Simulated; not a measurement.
# Simulated STM of Cu(110) with every third atom of each close-packed row removed

What would an STM show on Cu(110) with every third atom of each close-packed row removed at several biases?

Method: plane-wave DFT, PBE-D3(BJ), built-in PAW, in the first sound run; inputs show where later runs differ.

### Step 1. The starting structure

The cell holds 14 atoms: 14 Cu. Cell: a = 3.610 Å, b = 7.658 Å, c = 22.105 Å, α = 90.0°, β = 90.0°, γ = 90.0°. Vacuum lies along c.

### Step 2. Relaxing the slab

The structure is relaxed first, because levels and dipoles at a surface follow the positions of the outer atoms.

File input.yaml:

```yaml
crystal:
  lattice:
    - [3.61, 0.0, 0.0]
    - [0.0, 7.6579664403, 0.0]
    - [0.0, 0.0, 22.1053109602]
  atoms:
    - { symbol: Cu, position: [0.0, 0.0, 0.384522978] }
    - { symbol: Cu, position: [0.0, 0.33333333, 0.384522978] }
    - { symbol: Cu, position: [0.0, 0.66666667, 0.384522978] }
    - { symbol: Cu, position: [0.5, 0.16666667, 0.442261489] }
    - { symbol: Cu, position: [0.5, 0.5, 0.442261489] }
    - { symbol: Cu, position: [0.5, 0.83333333, 0.442261489] }
    - { symbol: Cu, position: [0.0, 0.0, 0.5] }
    - { symbol: Cu, position: [0.0, 0.33333333, 0.5] }
    - { symbol: Cu, position: [0.0, 0.66666667, 0.5] }
    - { symbol: Cu, position: [0.5, 0.16666667, 0.557738511] }
    - { symbol: Cu, position: [0.5, 0.5, 0.557738511] }
    - { symbol: Cu, position: [0.5, 0.83333333, 0.557738511] }
    - { symbol: Cu, position: [0.0, 0.0, 0.615477022] }
    - { symbol: Cu, position: [0.0, 0.33333333, 0.615477022] }
kpoints:
  mp_grid: { grid: [8, 4, 1] }
hamiltonian:
  xc: pbe
  dispersion: d3bj
scf:
  occupations: { method: fermi_dirac, width: 0.1 }
  convergence: { dr2_threshold: 1.0e-08 }
efield:
  axis: 3
  dipole_correction: true
  ramp_position: 0.97
  ramp_width: 0.06
relax:
  f_tol: 0.015
  max_steps: 90
  constraints: [{ sites: [0, 1, 2, 3, 4, 5] }]
output:
  write_potential: true
  write_density: true
  volumetric_format: npy
```

Launch:

```
dft run input.yaml --threads 4 --pin off --max-ram 12288MiB --backend cpu --events-out ev --progress --plain --runs-dir out
```

Numbers of over 12 decimals in the logs are rounded to 6 here.

Output:

```text
Engine: dft, aarch64-unknown-linux-gnu
Pseudopotentials: kind: paw
Pseudopotential: Cu, paw, valence charge 19, recommended cutoff 420 eV (normal), Cu.paw
Functional definition: PBE
  parameter kappa = 0.804
  parameter beta = 0.066725
  exchange = pbe_x(kappa = kappa, mu = beta*pi^2/3)
  correlation = pbe_c(beta = beta)
Crystal: 14 atoms, lattice volume = 611.107 Å³
Basis set: ecut = 420 eV, 11881 PW (Γ), exchange–correlation on 50×108×300 points (8 copies of the dense FFT grid, shifted against one another)
Bands: 160, of which v1, the nominal top of the filled ones, is band 133 counted from 1 (132 counted from 0)
Symmetry: 4 space group operations
Space group: Pmm2 (ITA 25), of the structure as read, at distance tolerance 8.5e-5 Å
k-points: 15 of 32
Non-local potential: Cu, projectors of the file, l = 0: 3, l = 1: 2, l = 2: 3, l = 3: 1
PAW form: soft (Blöchl's): semilocal exchange-correlation on the pseudo side does not see the compensation charge
PAW one-centre angular grid: Cu, 590 points (default); XC on 64 Gauss nodes
Initial density: superposition of atomic densities (neutral atoms: chi_scale 0, normalization atom), corrected by the library's trained network
Initial wavefunctions: pseudopotential atomic-orbital guess
Functional: x = pbe(κ = 0.804, μ = 0.219515), c = pbe(β = 0.066725)
SCF iter   1: F=—  HF=-92751.708808 eV  |F-HF|=—  |Δ(HF+E_count)|=         —  Δρ=2.21e-3  dr2=1.07e-1  ethr=1.77e-3  p=0.022 e·Å  D=6.43e-3 V/Å  ΔV_dip=-0.14 eV  dr2_dipole=1.97e-3  V_vac-E_F(+/−)=4.14/4.28 eV  ⟨swp⟩=7.7  Hψ=10339  notcnv=0  defer=118
efield: sawtooth ramp at fractional position 0.9700 (set: `efield.ramp_position`, or a place that a band, a saddle search or an elastic batch's reference lends), width 0.0600; the density the first Hamiltonian is built on has a dipole p = 0.022 e·Å; the dipole correction subtracts the counter field D = 6.43e-3 V/Å, which shifts the + side's vacuum level by -0.14 eV against the − side's; the planar-averaged density in the ramp window peaks in size at 8.2e-6 e/Å³
preconditioner: auto → LDOS  [metal: Δε(μ)=0.033 eV  Ē_g=7.406 eV  σ=0.100 eV  W_gap=0.08  n_scr=130 (ndim 8)  ℏωp=18.6 eV  f_vac=0.660  D(μ)=5.55/eV (n_scr^D=22)  β→1.0]
SCF iter   2: F=—  HF=-92751.736596 eV  |F-HF|=—  |Δ(HF+E_count)|=   2.78e-2  Δρ=4.60e-3  dr2=9.01e-2  ethr=4.01e-5  p=0.022 e·Å  D=6.46e-3 V/Å  ΔV_dip=-0.14 eV  dr2_dipole=1.89e-5  V_vac-E_F(+/−)=4.25/4.39 eV  ⟨swp⟩=2.7  Hψ=5090  notcnv=0  defer=206
SCF iter   3: F=—  HF=-92751.736549 eV  |F-HF|=—  |Δ(HF+E_count)|=   4.75e-5  Δρ=4.61e-3  dr2=7.11e-2  ethr=3.39e-5  p=0.019 e·Å  D=5.50e-3 V/Å  ΔV_dip=-0.12 eV  dr2_dipole=1.27e-5  V_vac-E_F(+/−)=4.26/4.38 eV  ⟨swp⟩=2.0  Hψ=4382  notcnv=0  defer=206
SCF iter   4: F=—  HF=-92751.721351 eV  |F-HF|=—  |Δ(HF+E_count)|=   1.52e-2  Δρ=1.60e-3  dr2=8.46e-3  ethr=2.67e-5  p=0.020 e·Å  D=5.85e-3 V/Å  ΔV_dip=-0.13 eV  dr2_dipole=2.39e-6  V_vac-E_F(+/−)=4.23/4.36 eV  ⟨swp⟩=2.1  Hψ=3235  notcnv=0  defer=205
SCF iter   5: F=—  HF=-92751.719443 eV  |F-HF|=—  |Δ(HF+E_count)|=   1.91e-3  Δρ=4.79e-4  dr2=8.06e-4  ethr=3.18e-6  p=0.022 e·Å  D=6.38e-3 V/Å  ΔV_dip=-0.14 eV  dr2_dipole=1.11e-7  V_vac-E_F(+/−)=4.22/4.36 eV  ⟨swp⟩=2.1  Hψ=3520  notcnv=0  defer=202
SCF iter   6: F=—  HF=-92751.719289 eV  |F-HF|=—  |Δ(HF+E_count)|=   1.54e-4  Δρ=5.25e-5  dr2=1.24e-5  ethr=3.03e-7  p=0.021 e·Å  D=6.32e-3 V/Å  ΔV_dip=-0.14 eV  dr2_dipole=1.59e-9  V_vac-E_F(+/−)=4.22/4.36 eV  ⟨swp⟩=2.2  Hψ=3695  notcnv=0  defer=202
SCF iter   7: F=—  HF=-92751.719129 eV  |F-HF|=—  |Δ(HF+E_count)|=   1.61e-4  Δρ=6.49e-5  dr2=1.60e-5  ethr=4.67e-9  p=0.022 e·Å  D=6.41e-3 V/Å  ΔV_dip=-0.14 eV  dr2_dipole=2.88e-7  V_vac-E_F(+/−)=4.22/4.37 eV  ⟨swp⟩=2.9  Hψ=5051  notcnv=0  defer=201
SCF iter   8: F=—  HF=-92751.719129 eV  |F-HF|=—  |Δ(HF+E_count)|=   9.68e-8  Δρ=1.52e-5  dr2=1.27e-6  ethr=4.67e-9  p=0.022 e·Å  D=6.41e-3 V/Å  ΔV_dip=-0.14 eV  dr2_dipole=1.10e-7  V_vac-E_F(+/−)=4.22/4.37 eV  ⟨swp⟩=2.0  Hψ=3295  notcnv=0  defer=201
SCF iter   9: F=—  HF=-92751.719130 eV  |F-HF|=—  |Δ(HF+E_count)|=   9.50e-7  Δρ=8.44e-6  dr2=3.32e-7  ethr=4.78e-10  p=0.022 e·Å  D=6.43e-3 V/Å  ΔV_dip=-0.14 eV  dr2_dipole=4.92e-9  V_vac-E_F(+/−)=4.22/4.37 eV  ⟨swp⟩=2.0  Hψ=3429  notcnv=0  defer=201
SCF iter  10: F=—  HF=-92751.719130 eV  |F-HF|=—  |Δ(HF+E_count)|=   8.79e-8  Δρ=4.95e-6  dr2=8.98e-8  ethr=1.25e-10  p=0.022 e·Å  D=6.43e-3 V/Å  ΔV_dip=-0.14 eV  dr2_dipole=4.34e-11  V_vac-E_F(+/−)=4.22/4.37 eV  ⟨swp⟩=2.0  Hψ=3335  notcnv=0  defer=201
SCF iter  11: F=-92751.719130 eV  HF=-92751.719130 eV  |F-HF|=9.87e-8  |Δ(HF+E_count)|=   8.61e-8  Δρ=1.20e-6  dr2=6.56e-9  ethr=3.76e-12  p=0.022 e·Å  D=6.43e-3 V/Å  ΔV_dip=-0.14 eV  dr2_dipole=1.25e-10  V_vac-E_F(+/−)=4.22/4.37 eV  ⟨swp⟩=7.3  Hψ=16065  notcnv=0
SCF 1 converged in 11 iterations: F = -92751.719130 eV  dr2 = 6.56e-9
  greatest PAW one-centre occupation: 1.000 electrons in one spin orbital (limit 2), on the Cu atom at site 13 (counted from 0), in its partial waves of l = 0
relax step   1: F+E_penalty+E_count = -92751.71912982 eV  Δ(F+E_penalty+E_count) = +0.000e0 eV  max|allowed force component| = 6.096e-1 eV/Å  Δτ_max = 0.0000 Å  (11 SCF iters, accepted)
Initial density: handed on by an earlier stage of this run
Initial wavefunctions: those handed on with the density
iter 1 solved again at ethr=2.00e-5 eV; its pass at ethr=3.10e-3 eV (dr2=5.31e-2 eV) is discarded
SCF iter   1: F=—  HF=-92751.798874 eV  |F-HF|=—  |Δ(HF+E_count)|=         —  Δρ=3.51e-3  dr2=4.98e-2  ethr=2.00e-5  p=0.022 e·Å  D=6.43e-3 V/Å  ΔV_dip=-0.14 eV  dr2_dipole=3.29e-4  V_vac-E_F(+/−)=4.23/4.37 eV  ⟨swp⟩=2.0  Hψ=8009  notcnv=0  defer=208
efield: sawtooth ramp at fractional position 0.9700 (set: `efield.ramp_position`, or a place that a band, a saddle search or an elastic batch's reference lends), width 0.0600; the density the first Hamiltonian is built on has a dipole p = 0.022 e·Å; the dipole correction subtracts the counter field D = 6.43e-3 V/Å, which shifts the + side's vacuum level by -0.14 eV against the − side's; the planar-averaged density in the ramp window peaks in size at 3.6e-6 e/Å³
preconditioner: auto → LDOS  [metal: Δε(μ)=0.010 eV  Ē_g=7.485 eV  σ=0.100 eV  W_gap=0.03  n_scr=130 (ndim 8)  ℏωp=18.6 eV  f_vac=0.662  D(μ)=5.79/eV (n_scr^D=22)  β→1.0]
SCF iter   2: F=—  HF=-92751.809454 eV  |F-HF|=—  |Δ(HF+E_count)|=   1.06e-2  Δρ=5.48e-3  dr2=1.11e-1  ethr=1.87e-5  p=0.005 e·Å  D=1.62e-3 V/Å  ΔV_dip=-0.04 eV  dr2_dipole=2.18e-3  V_vac-E_F(+/−)=4.34/4.37 eV  ⟨swp⟩=2.3  Hψ=4260  notcnv=0  defer=208  recentre
[...]
SCF iter   1: F=—  HF=-92751.825825 eV  |F-HF|=—  |Δ(HF+E_count)|=         —  Δρ=5.50e-4  dr2=1.03e-3  ethr=6.91e-6  p=0.011 e·Å  D=3.39e-3 V/Å  ΔV_dip=-0.07 eV  dr2_dipole=2.07e-5  V_vac-E_F(+/−)=4.31/4.39 eV  ⟨swp⟩=3.3  Hψ=4532  notcnv=0  defer=208
efield: sawtooth ramp at fractional position 0.9700 (set: `efield.ramp_position`, or a place that a band, a saddle search or an elastic batch's reference lends), width 0.0600; the density the first Hamiltonian is built on has a dipole p = 0.011 e·Å; the dipole correction subtracts the counter field D = 3.39e-3 V/Å, which shifts the + side's vacuum level by -0.07 eV against the − side's; the planar-averaged density in the ramp window peaks in size at 3.5e-6 e/Å³
preconditioner: auto → LDOS  [metal: Δε(μ)=0.010 eV  Ē_g=7.557 eV  σ=0.100 eV  W_gap=0.03  n_scr=130 (ndim 8)  ℏωp=18.6 eV  f_vac=0.665  D(μ)=5.92/eV (n_scr^D=22)  β→1.0]
SCF iter   2: F=—  HF=-92751.825598 eV  |F-HF|=—  |Δ(HF+E_count)|=   2.28e-4  Δρ=4.92e-4  dr2=9.56e-4  ethr=3.87e-7  p=0.012 e·Å  D=3.61e-3 V/Å  ΔV_dip=-0.08 eV  dr2_dipole=2.78e-5  V_vac-E_F(+/−)=4.31/4.39 eV  ⟨swp⟩=2.3  Hψ=4623  notcnv=0  defer=208
SCF iter   3: F=—  HF=-92751.825699 eV  |F-HF|=—  |Δ(HF+E_count)|=   1.02e-4  Δρ=6.02e-4  dr2=1.29e-3  ethr=3.59e-7  p=0.011 e·Å  D=3.13e-3 V/Å  ΔV_dip=-0.07 eV  dr2_dipole=6.17e-6  V_vac-E_F(+/−)=4.32/4.39 eV  ⟨swp⟩=2.0  Hψ=4091  notcnv=0  defer=208
SCF iter   4: F=—  HF=-92751.825450 eV  |F-HF|=—  |Δ(HF+E_count)|=   2.49e-4  Δρ=2.16e-4  dr2=1.71e-4  ethr=3.59e-7  p=0.011 e·Å  D=3.22e-3 V/Å  ΔV_dip=-0.07 eV  dr2_dipole=1.24e-7  V_vac-E_F(+/−)=4.32/4.39 eV  ⟨swp⟩=2.0  Hψ=3234  notcnv=0  defer=208
SCF iter   5: F=—  HF=-92751.825433 eV  |F-HF|=—  |Δ(HF+E_count)|=   1.68e-5  Δρ=8.54e-5  dr2=2.57e-5  ethr=6.41e-8  p=0.011 e·Å  D=3.31e-3 V/Å  ΔV_dip=-0.07 eV  dr2_dipole=1.01e-7  V_vac-E_F(+/−)=4.31/4.39 eV  ⟨swp⟩=2.0  Hψ=3567  notcnv=0  defer=208
SCF iter   6: F=—  HF=-92751.825434 eV  |F-HF|=—  |Δ(HF+E_count)|=   8.57e-7  Δρ=1.48e-5  dr2=1.04e-6  ethr=9.67e-9  p=0.011 e·Å  D=3.32e-3 V/Å  ΔV_dip=-0.07 eV  dr2_dipole=5.33e-8  V_vac-E_F(+/−)=4.31/4.39 eV  ⟨swp⟩=2.0  Hψ=3279  notcnv=0  defer=208
SCF iter   7: F=—  HF=-92751.825282 eV  |F-HF|=—  |Δ(HF+E_count)|=   1.52e-4  Δρ=5.61e-6  dr2=1.15e-7  ethr=3.90e-10  p=0.011 e·Å  D=3.33e-3 V/Å  ΔV_dip=-0.07 eV  dr2_dipole=7.12e-10  V_vac-E_F(+/−)=4.31/4.39 eV  ⟨swp⟩=2.0  Hψ=4192  notcnv=0  defer=208
SCF iter   8: F=—  HF=-92751.825282 eV  |F-HF|=—  |Δ(HF+E_count)|=   3.31e-7  Δρ=2.51e-6  dr2=2.75e-8  ethr=4.31e-11  p=0.011 e·Å  D=3.33e-3 V/Å  ΔV_dip=-0.07 eV  dr2_dipole=6.06e-11  V_vac-E_F(+/−)=4.31/4.39 eV  ⟨swp⟩=2.0  Hψ=3418  notcnv=0  defer=208
SCF iter   9: F=-92751.825282 eV  HF=-92751.825282 eV  |F-HF|=3.03e-8  |Δ(HF+E_count)|=   1.20e-7  Δρ=7.60e-7  dr2=2.90e-9  ethr=3.76e-12  p=0.011 e·Å  D=3.34e-3 V/Å  ΔV_dip=-0.07 eV  dr2_dipole=1.06e-10  V_vac-E_F(+/−)=4.31/4.39 eV  ⟨swp⟩=9.0  Hψ=15106  notcnv=0
SCF 4 converged in 9 iterations: F = -92751.825282 eV  dr2 = 2.90e-9
  greatest PAW one-centre occupation: 1.000 electrons in one spin orbital (limit 2), on the Cu atom at site 12 (counted from 0), in its partial waves of l = 0
relax step   4: F+E_penalty+E_count = -92751.82528228 eV  Δ(F+E_penalty+E_count) = -7.728e-4 eV  max|allowed force component| = 9.051e-3 eV/Å  Δτ_max = 0.0101 Å  (9 SCF iters, accepted)
NSCF: frozen V_eff on 15 k-points
the search or the solves at the SCF's close seem to have found levels that the self-consistency loop had missed (the run counts 1). By its estimate they hold under 1e-12 electrons; where the run keeps them, the occupations were computed again with them
WARN: The input density's exchange-correlation potential varies sharply where the density is thin. Do not read a vacuum level from v_tot or v_xc, or from such a field of the output density. On a cell that repeats whose density bears no net charge and no dipole along the vacuum's axis use v_es (v_loc + v_h of the components); under efield.dipole_correction with no amplitude use v_es + v_field, which holds any external [...]
SCF converged after 9 iterations
Free energy (F): -92751.825282 eV
Harris-Foulkes:  -92751.825282 eV  (|F-HF|=3.03e-8)
Internal energy: -92751.639027 eV  (E = F + TS)
E sigma→0 (E₀):  -92751.732155 eV
Entropy (-TS):   -0.186255 eV (-13.304 meV/atom)
Fermi energy:    1.404341 eV
Dipole field:    D = 0.003344 V/Å  (p = 0.011295 e·Å, saw-weighted, corrected)
Work function:   Φ+ = 4.3134 eV   Φ− = 4.3873 eV
Levels:          The Fermi level and band energies are counted from a zero that moves with the ramp; work functions are not
--- Per-component energies (eV) ---
  E_band       = -9055.146787
  E_kinetic    = 4194.222586
  E_local      = -517173.562058  (includes V_loc(G=0)·N_el)
  E_nonlocal   = 5490.470540
  E_hartree    = 253208.017795
  E_xc         = -1240.424230
  E_vxc        = -1599.456409  (∫ρ·V_xc dr)
  E_paw        = -23311.123970  (= ΣΔE_a)
  E_vpaw       = -6383.050437  (= ΣTr[D̂ρ^β])
  E_aug_tail   = 0.003884  (compensation charges beyond the density's cutoff)
  E_efield     = 0.000019  (sawtooth field / dipole correction)
  E_vefield    = 0.186754  (∫n·V_field dr)
  E_ewald      = 186085.894393
  E_disp       = -5.137985  (pairwise vdW)
  E_smearing   = -0.186255  (= −TS)
  E_closure    = 0.000000  (closes the sum)
  Σ components = -92751.825282   (vs F -92751.825282, Δ=0.00e0)
--- Forces (eV/Å), atoms counted from 1 ---
  atom   1  Cu     0.00000000     0.00238096     0.35973405
  atom   2  Cu     0.00000000    -0.00238096     0.35973405
  atom   3  Cu     0.00000000     0.00000000     0.52162347
  atom   4  Cu     0.00000000     0.00000000    -0.44046492
  atom   5  Cu     0.00000000     0.12956860    -0.39881537
  atom   6  Cu     0.00000000    -0.12956860    -0.39881537
  atom   7  Cu     0.00000000     0.00214320     0.00831442
  atom   8  Cu     0.00000000    -0.00214320     0.00831442
  atom   9  Cu     0.00000000     0.00000000    -0.00272693
  atom  10  Cu     0.00000000     0.00000000    -0.00189607
  atom  11  Cu     0.00000000    -0.00905056    -0.00175323
  atom  12  Cu     0.00000000     0.00905056    -0.00175323
  atom  13  Cu     0.00000000     0.00124272    -0.00575841
  atom  14  Cu     0.00000000    -0.00124272    -0.00575841
  max |Σ_I F_I| component: 2.15e-5 eV/Å
--- Band table (eV; the first three rows and the last of 15) ---
  k-point 0: bands = [... 129 lower, 0.0103, 0.0684, 0.1129, 0.3978, 1.8551, 1.8583, 2.5129, 4.1863, ... 23 higher]
  k-point 1: bands = [... 129 lower, 0.0824, 0.3229, 0.4147, 0.8686, 1.2044, 2.3943, 2.9746, 3.1553, ... 23 higher]
  k-point 2: bands = [... 129 lower, 0.0835, 0.5366, 0.7344, 1.3976, 1.4663, 2.3430, 2.5271, 2.6921, ... 23 higher]
  k-point 14: bands = [... 129 lower, 0.1134, 0.7435, 1.0138, 1.0639, 1.4181, 1.7991, 1.8488, 2.6287, ... 23 higher]
--- Relaxed structure (4 steps of the walk, 4 accepted, 0 SCFs on fresh bases) ---
  F+E_penalty+E_count = -92751.82528228 eV   max|allowed force component| = 9.051e-3 eV/Å
  atoms:
    - { symbol: Cu, position: [0.0, 1.6666666697544893e-9, 0.384522978] }
    - { symbol: Cu, position: [0.0, 0.333333, 0.384522978] }
    - { symbol: Cu, position: [0.0, 0.666667, 0.384522978] }
    - { symbol: Cu, position: [0.5, 0.166667, 0.442261] }
    - { symbol: Cu, position: [0.5, 0.500000, 0.442261] }
    - { symbol: Cu, position: [0.5, 0.833333, 0.442261] }
    - { symbol: Cu, position: [0, -0.00134761, 0.498204] }
    - { symbol: Cu, position: [0, 0.334681, 0.498204] }
    - { symbol: Cu, position: [0.0, 0.666667, 0.502515] }
    - { symbol: Cu, position: [0.5, 0.166667, 0.557580] }
    - { symbol: Cu, position: [0.5, 0.501404, 0.556815] }
    - { symbol: Cu, position: [0.5, 0.831929, 0.556815] }
    - { symbol: Cu, position: [0, 0.000894009, 0.608295] }
    - { symbol: Cu, position: [0, 0.332439, 0.608295] }
```

Run time: 3.7 min. Hardware: 4 threads of Arm Neoverse V1, shared host; peak memory 2.5 GiB.

Relaxation path:

```
step  energy less that of the first step (eV)  largest force component (eV/Å)
   1                                   0.0000                          0.6096
   2                                  -0.0671                          0.3684
   3                                  -0.1054                          0.0623
   4                                  -0.1062                          0.0091
```

Forces are held to the 4 operations that the run works with; a distortion that breaks them can't arise in this run.

The atoms that moved most (Å):

```
atom     dx      dy      dz  length
Cu13  0.000   0.007  -0.159   0.159
Cu14  0.000  -0.007  -0.159   0.159
 Cu9  0.000   0.000   0.056   0.056
 Cu8  0.000   0.010  -0.040   0.041
 Cu7  0.000  -0.010  -0.040   0.041
Cu11  0.000   0.011  -0.020   0.023
Cu12  0.000  -0.011  -0.020   0.023
```

The relaxed structure:

```cif
data_structure
_symmetry_space_group_name_H-M 'P 1'
_symmetry_Int_Tables_number 1
_cell_length_a 3.6100
_cell_length_b 7.6580
_cell_length_c 22.1053
_cell_angle_alpha 90.000
_cell_angle_beta 90.000
_cell_angle_gamma 90.000
_cell_volume 611.11
loop_
_atom_site_label
_atom_site_type_symbol
_atom_site_fract_x
_atom_site_fract_y
_atom_site_fract_z
_atom_site_occupancy
Cu1 Cu 0.00000 0.00000 0.38452 1
Cu2 Cu 0.00000 0.33333 0.38452 1
Cu3 Cu 0.00000 0.66667 0.38452 1
Cu4 Cu 0.50000 0.16667 0.44226 1
Cu5 Cu 0.50000 0.50000 0.44226 1
Cu6 Cu 0.50000 0.83333 0.44226 1
Cu7 Cu 0.00000 0.99865 0.49820 1
Cu8 Cu 0.00000 0.33468 0.49820 1
Cu9 Cu 0.00000 0.66667 0.50251 1
Cu10 Cu 0.50000 0.16667 0.55758 1
Cu11 Cu 0.50000 0.50140 0.55682 1
Cu12 Cu 0.50000 0.83193 0.55682 1
Cu13 Cu 0.00000 0.00089 0.60829 1
Cu14 Cu 0.00000 0.33244 0.60829 1
```

Numbers from this step:

```yaml
energy_at_zero_smearing: -92751.7322 eV
work_function_upper_face: 4.313 eV
work_function_lower_face: 4.387 eV
dipole_along_the_normal: 0.01130 e·Å
step_between_the_vacuum_levels: -0.07393 eV
```

The relaxation took 4 steps and lowered the energy by 0.11 eV; the largest force on the free atoms ends at 0.0091 eV/Å.

The work function of the upper face is 4.31 eV.

(Continued in part 2 of 4.)

[Logs are printed without paths, hosts, clocks, repeated set-up lines and the standing remarks that a program may print on its own settings, such as how far it seeks lower states.]

[Hosts, paths, dates, database ids (printed as entryN), source tags and the programs' standing remarks are cut or masked in the printed files.]
